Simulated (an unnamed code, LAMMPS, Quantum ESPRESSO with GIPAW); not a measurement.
# What 17O, 29Si and 43Ca NMR sees in a model silicate glass

The model is a silicate glass of 31 atoms, Si9Ca2O20, relaxed by DFT.

```tsv
atom	surroundings	further	mean bond (Å)	bridge angle (°)
Si1	Q3	next 3 Si	1.642	147
Si2	Q3	next 3 Si	1.636	136
Si3	Q3	next 3 Si	1.649	143
Si4	Q4	next 4 Si	1.637	138
Si5	Q3	next 3 Si	1.634	148
Si6	Q4	next 4 Si	1.634	149
Si7	Q4	next 4 Si	1.634	141
Si8	Q4	next 4 Si	1.644	141
Si9	Q4	next 4 Si	1.636	135
Ca10	Ca[6]	-	2.491	-
Ca11	Ca[6]	-	2.555	-
O12	bridging Si-O-Si	-	1.626	151
O13	bridging Si-O-Si	-	1.647	128
O14	bridging Si-O-Si	-	1.634	143
O15	bridging Si-O-Si	-	1.637	139
O16	bridging Si-O-Si	-	1.643	131
O17	bridging Si-O-Si	-	1.645	156
O18	bridging Si-O-Si	near 1 Ca	1.630	174
O19	bridging Si-O-Si	near 1 Ca	1.650	123
O20	bridging Si-O-Si	-	1.629	141
O21	bridging Si-O-Si	near 1 Ca	1.666	145
O22	non-bridging Si-O	near 1 Ca	1.572	-
O23	bridging Si-O-Si	-	1.654	145
O24	bridging Si-O-Si	-	1.630	152
O25	non-bridging Si-O	near 1 Ca	1.567	-
O26	non-bridging Si-O	near 2 Ca	1.600	-
O27	bridging Si-O-Si	-	1.641	139
O28	bridging Si-O-Si	-	1.642	139
O29	non-bridging Si-O	near 2 Ca	1.599	-
O30	bridging Si-O-Si	near 1 Ca	1.674	132
O31	bridging Si-O-Si	near 2 Ca	1.677	131
```

**Question.** What NMR parameters does DFT with PBE give for these sites (GIPAW shieldings, PAW field gradients)?

Shifts follow from reference lines fitted to measured solids with this functional and these files. 29Si: δ = (307.6 − σ) / 1.246, zero at TMS, fitted to 11 measured sites in Al2Si2O5(OH)4, Al2SiO5, BaSiO3, Li2Si2O5, LiAlSi2O6, Mg3Si4O10(OH)2, Na2Si2O5, SiO2 and SrLi2SiO4 and others, with a scatter of 1.4 ppm (standard error over the points kept). Those crystals were relaxed in atoms and cell by the unnamed code on the PAW set used for this model (soft_1). The σ that goes into the line is σ_iso plus the shape term of a spherical sample, 7.3 ppm here. No line is used for 43Ca: fewer than four measured compounds were at hand. The silicon line rests on four-coordinate oxides alone. Of the shifts, some of 29Si (fitted from -108.5 to -68 ppm) lie beyond the fitted range, where the error can exceed the scatter.

σ_iso holds no macroscopic shape term. C_Q is for 17O and 43Ca.

```tsv
atom	σ_iso (ppm)	span (ppm)	δ_iso (ppm)	C_Q (MHz)	η_Q
Si1	433.4	122.7	-106.8	-	-
Si2	419.7	79.7	-95.8	-	-
Si3	430.7	136.9	-104.6	-	-
Si4	426.8	21.6	-101.5	-	-
Si5	425.3	108.0	-100.4	-	-
Si6	438.4	37.6	-110.8	-	-
Si7	429.7	19.6	-103.9	-	-
Si8	424.3	77.4	-99.5	-	-
Si9	422.0	37.8	-97.7	-	-
Ca10	1089	80	-	2.40	0.48
Ca11	1108	63	-	-2.45	0.92
O12	210.2	77.4	-	-6.70	0.09
O13	196.0	64.7	-	-5.86	0.42
O14	208.7	77.9	-	-6.24	0.15
O15	202.3	76.0	-	-6.11	0.19
O16	195.8	68.7	-	-5.34	0.53
O17	193.9	104.8	-	-6.39	0.40
O18	197.5	75.5	-	-6.42	0.14
O19	196.5	62.2	-	-5.11	0.72
O20	197.3	78.1	-	-5.77	0.15
O21	187.5	86.8	-	-6.13	0.51
O22	123.9	216.2	-	-3.44	0.04
O23	200.9	74.1	-	-6.83	0.30
O24	212.5	87.4	-	-6.61	0.08
O25	110.6	225.3	-	-3.11	0.10
O26	114.3	129.4	-	-3.39	0.39
O27	193.9	71.7	-	-6.10	0.20
O28	190.3	66.2	-	-5.82	0.27
O29	102.3	87.4	-	-3.52	0.44
O30	190.6	64.8	-	-5.38	0.50
O31	182.2	44.3	-	-5.65	0.36
```

Non-bridging oxygens have smaller couplings than bridging ones (mean P_Q 3.4 against 6.2 MHz), as their bonds to the modifiers are more ionic. The mean 29Si shift doesn't fall clearly at every step from Q3 to Q4 here (-0.8 ppm per bridge), as the usual order would have it; the classes hold few atoms. Over the 16 sites of class bridging Si-O-Si, σ_iso falls with the mean bond length, by 3.9 ppm for each 0.01 Å (correlation -0.75). Over the 5 sites of class Q4, δ_iso falls with the mean bridging angle, by 0.94 ppm for each degree (correlation -0.93; few points, so a rough guide). A cell this small, quenched at 20 K/ps, samples local units but gives no reliable shares of them. Strain and the lack of motion tend to raise the couplings of tetrahedral and modifier sites above measured ones. In tests on four oxide crystals this set-up gave field gradients 4 to 9 % above those of a second PAW code at oxygen, and 6 % below at Al in corundum. Semilocal functionals place the empty d states of Ca too low, which deshields neighbouring O and F too much. The k mesh (2×2×2, shifted) is coarse and was not converged for this cell.

Wall times in the study that this comes from, which may hold more runs than are used here (PBE, Ca2Si9O20, 31 atoms, k-mesh 2×2×2), on shared hosts:

| program | run | cutoff | hardware | wall time |
| --- | --- | --- | --- | --- |
| unnamed code | SCF and fields at the nuclei | 420 eV | 8 threads of Arm Neoverse V2 | 6.3 s |

Each time is that of one step. Some steps read the files of earlier runs, which need not all be listed here.

[Logs are printed without paths, hosts, clocks, repeated set-up lines and the standing remarks that a program may print on its own settings, such as how far it seeks lower states.]

[Hosts, paths, dates, database ids (printed as entryN), source tags and the programs' standing remarks are cut or masked in the printed files.]

[Where a shifted k mesh is named, it is that of the shielding runs; field gradients and relaxations by the unnamed code can have run on the unshifted mesh.]

[This study's Quantum ESPRESSO runs used a patched development version (8.0dev).]
